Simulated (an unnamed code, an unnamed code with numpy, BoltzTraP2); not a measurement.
# Strain and the band edges of Ba2SO (invented, alpha-NaFeO2 type), part 2 of 2

Aim: how do the band edges of Ba2SO (invented, alpha-NaFeO2 type) move and split under small strains? The cell was relaxed beforehand at this level; its volume lies 2.7 % over that of the starting entry.

unnamed code; DFT PBE, scalar-relativistic, plane waves, PAW.

So far. Step 5 (Strained cell: uniform, -0.5 %): The pressure is 0.80 GPa.

**8. Strained cell: along z, +0.5 %**

A stretch along z gives the potentials and stresses for that axis.

The cell differs from the one that the last finished run ended in (a 7.397 → 7.433 Å, b 7.397 → 7.433 Å, c 7.400 → 7.433 Å).

The input, input.yaml:

```yaml
crystal:
  lattice:
    - [2.1083248227, 1.2172417341, 7.0229388777]
    - [-2.1083248227, 1.2172417341, 7.0229388777]
    - [0.0, -2.4344839776, 7.0229387886]
  atoms:
    - { symbol: O, position: [1.0, 0.0, 0.0] }
    - { symbol: S, position: [0.5, 0.5, 0.5] }
    - { symbol: Ba, position: [0.2604839809, 0.2604839809, 0.2604839809] }
    - { symbol: Ba, position: [0.7395160191, 0.7395160191, 0.7395160191] }
kpoints:
  mp_grid: { grid: [6, 6, 6] }
hamiltonian:
  xc: pbe
scf:
  occupations: { method: gaussian, width: 0.01 }
  n_extra_bands: 8
output:
  forces: true
  stress: true
  eigenvalues: true
  eigenstates:
    kpoints: [[0.0, 0.5, 0.5], [0.5, 0.0, 0.5], [0.5, 0.5, 0.0], [0.0, 0.0, 0.0]]
  write_potential: true
  volumetric_format: npy
relax:
  adjacent_minimum: "off"
  f_tol: 0.002
  max_steps: 30
```

Started as:

```console
dft run input.yaml --threads 2 --pin off --max-ram 5120MiB --backend cpu --events-out ev --progress --plain --runs-dir out
```

Numbers of over 12 decimals in the logs are rounded to 6 here.

The program printed:

```text
[...]
Crystal: 4 atoms, lattice volume = 108.140 Å³
Basis set: ecut = 420 eV, 2111 PW (Γ), FFT grids on a1−a2, a2, −a2+a3, exchange–correlation on 60×100×60 points (8 copies of the dense FFT grid, shifted against one another)
Bands: 24, of which v1, the nominal top of the filled ones, is band 16 counted from 1 (15 counted from 0)
Symmetry: 12 space group operations
[...]
--- Relaxed structure (3 steps of the walk, 2 accepted, 0 SCFs on fresh bases) ---
  F+E_penalty+E_count = -13375.09178638 eV   max|allowed force component| = 7.070e-6 eV/Å
  atoms:
    - { symbol: O, position: [1.0, -5.551115123125783e-17, 0.0] }
    - { symbol: S, position: [0.500000, 0.500000, 0.500000] }
    - { symbol: Ba, position: [0.260394, 0.260394, 0.260394] }
    - { symbol: Ba, position: [0.739606, 0.739606, 0.739606] }
[key lines of the parts left out:]
SCF converged after 6 iterations
Free energy (F): -13375.091786 eV
Fermi energy:    7.959455 eV
P = ⅓ Tr σ = -0.2533 GPa (-2.533 kbar)
```

Elapsed: 2.8 s, on 2 threads of AMD EPYC 9R45, shared host; peak memory 0.49 GiB.

From the run's Fermi level; bands 1 to 16 are filled. Levels at the listed points:

```csv
k1,k2,k3,band 14 (eV),band 15 (eV),band 16 (eV),band 17 (eV),band 18 (eV),band 19 (eV)
0,0.5,0.5,-1.329,-1.256,-1.139,1.058,4.059,4.611
0.5,0,0.5,-1.329,-1.256,-1.139,1.058,4.059,4.611
0.5,0.5,0,-1.329,-1.256,-1.139,1.058,4.059,4.611
0,0,0,-1.286,-1.058,-1.058,2.312,3.144,3.178
```

**9. Strained cell: along z, -0.5 %**

The opposite sign, so that central differences cancel the even orders.

The cell differs from the one that the last finished run ended in (a 7.433 → 7.367 Å, b 7.433 → 7.367 Å, c 7.433 → 7.367 Å, α 33.0 → 33.3°, β 33.0 → 33.3°, γ 33.0 → 33.3°).

input.yaml: that of step 8 with these lines changed.

```diff
@@ -2,5 +2,5 @@
   lattice:
-    - [2.1083248227, 1.2172417341, 7.0229388777]
-    - [-2.1083248227, 1.2172417341, 7.0229388777]
-    - [0.0, -2.4344839776, 7.0229387886]
+    - [2.1083248227, 1.2172417341, 6.9530588889]
+    - [-2.1083248227, 1.2172417341, 6.9530588889]
+    - [0.0, -2.4344839776, 6.9530588006]
   atoms:
```

The program printed:

```text
[...]
Crystal: 4 atoms, lattice volume = 107.064 Å³
Basis set: ecut = 420 eV, 2105 PW (Γ), FFT grids on a1−a2, a2, −a2+a3, exchange–correlation on 60×100×60 points (8 copies of the dense FFT grid, shifted against one another)
Bands: 24, of which v1, the nominal top of the filled ones, is band 16 counted from 1 (15 counted from 0)
Symmetry: 12 space group operations
[...]
--- Relaxed structure (3 steps of the walk, 2 accepted, 0 SCFs on fresh bases) ---
  F+E_penalty+E_count = -13375.09174458 eV   max|allowed force component| = 1.529e-5 eV/Å
  atoms:
    - { symbol: O, position: [1.0, 0.0, -5.551115123125783e-17] }
    - { symbol: S, position: [0.500000, 0.500000, 0.5] }
    - { symbol: Ba, position: [0.260570, 0.260570, 0.260570] }
    - { symbol: Ba, position: [0.739430, 0.739430, 0.739430] }
[key lines of the parts left out:]
SCF converged after 6 iterations
Free energy (F): -13375.091745 eV
Fermi energy:    8.048466 eV
P = ⅓ Tr σ = 0.2642 GPa (2.642 kbar)
```

Elapsed: 2.7 s, on 2 threads; peak memory 0.48 GiB.

From the run's Fermi level; bands 1 to 16 are filled. Levels at the listed points:

| k1 | k2 | k3 | band 14 (eV) | band 15 (eV) | band 16 (eV) | band 17 (eV) | band 18 (eV) | band 19 (eV) |
| --- | --- | --- | --- | --- | --- | --- | --- | --- |
| 0 | 0.5 | 0.5 | -1.297 | -1.236 | -1.131 | 1.06 | 4.123 | 4.667 |
| 0.5 | 0 | 0.5 | -1.297 | -1.236 | -1.131 | 1.06 | 4.123 | 4.667 |
| 0.5 | 0.5 | 0 | -1.297 | -1.236 | -1.131 | 1.06 | 4.123 | 4.667 |
| 0 | 0 | 0 | -1.264 | -1.06 | -1.06 | 2.408 | 3.165 | 3.165 |

**10. Deformation potentials**

Levels of different cells share no zero. Differences between bands need none; single edges are taken against a deep semicore band.

This step: DFT PBE, scalar-relativistic, plane waves, PAW (unnamed code with numpy post-processing).

Numbers from this step:

* modulus for uniform scaling (Voigt): 51.1 GPa
* conduction volume potential: 4.214 eV, from the deepest semicore band
* valence volume potential: 2.821 eV, from the deepest semicore band
* longitudinal constants: 75.2, 75.2, 87.8 GPa, along x, y and z of the run's Cartesian frame, ions relaxed
* effective acoustic potentials: 4.27, 3.78 eV, electrons and holes, as the scattering model takes them: the volume part, with a shear part where a uniaxial potential or b and d were obtained; below cubic symmetry the r.m.s. over the strain directions that were run, each counted once
* bulk modulus: 51.1 GPa
* volume deformation potential of the gap: 1.393 eV, dE_gap/dlnV
* pressure coefficient of the gap: -28 meV/GPa

Central differences at +-0.005; hydro per unit volume strain; mean over a degenerate set; potential at the nuclei: smooth potential under a Gaussian of 0.2 Å, mean over atoms; neither reference gives absolute potentials. Deformation, by row:

```csv
strain,band,point,kx (Å⁻¹),ky (Å⁻¹),kz (Å⁻¹),"dE/d(strain), from the electrostatic potential at the nuclei (eV)",the same from the deepest semicore band (eV),lowest branch less the mean (eV),highest branch less the mean (eV)
hydro,conduction,F,0.745,0.43,-0.3,-,4.214,-,-
hydro,valence,Γ,0,0,0,-,2.821,0,0
xx,conduction,F,0.745,0.43,-0.3,-,5.068,-,-
xx,conduction,F,0,-0.86,-0.3,-,2.698,-,-
xx,valence,Γ,0,0,0,-,1.936,-1.803,1.803
zz,conduction,F,0.745,0.43,-0.3,-,4.109,-,-
zz,valence,Γ,0,0,0,-,4.645,0,0
```

One per cent more volume, by uniform scaling, moves the gap of 2.12 eV by +14 meV.

**11. What came out**

```yaml
modulus_for_uniform_scaling_voigt: 51.1 GPa
conduction_volume_potential: 4.214 eV, from the deepest semicore band
valence_volume_potential: 2.821 eV, from the deepest semicore band
longitudinal_constants: 75.2, 75.2, 87.8 GPa, along x, y and z of the run's Cartesian frame, ions relaxed
effective_acoustic_potentials: 4.27, 3.78 eV, electrons and holes, as the scattering model takes them: the volume part, with a shear part where a uniaxial potential or b and d were obtained; below cubic symmetry the r.m.s. over the strain directions that were run, each counted once
bulk_modulus: 51.1 GPa
volume_deformation_potential_of_the_gap: 1.393 eV, dE_gap/dlnV
pressure_coefficient_of_the_gap: -28 meV/GPa
```

**Reading.** The gap changes by 1.39 eV per unit of uniform volume strain, and by -28 meV per GPa of hydrostatic pressure. Uniform shrinking of the cell narrows the gap. Differences between bands need no reference. Shifts of a single edge depend on the reference, and the one used here is not absolute. Spin–orbit coupling is left out, which can shift and split bands of the heavier elements. The structure was built on a prototype and is not known to exist; its stability against other structures was not tested. Heavy hole masses rest on level differences of a few meV, which the changing plane-wave count disturbs at this cutoff; they can be off by a quarter.

[Launcher and loader lines and one remark on files are left out of these logs.]

[Logs are printed without paths, hosts, clocks, repeated set-up lines and the standing remarks that a program may print on its own settings, such as how far it seeks lower states.]

[Hosts, paths, dates, database ids (printed as entryN), source tags and the programs' standing remarks are cut or masked in the printed files.]
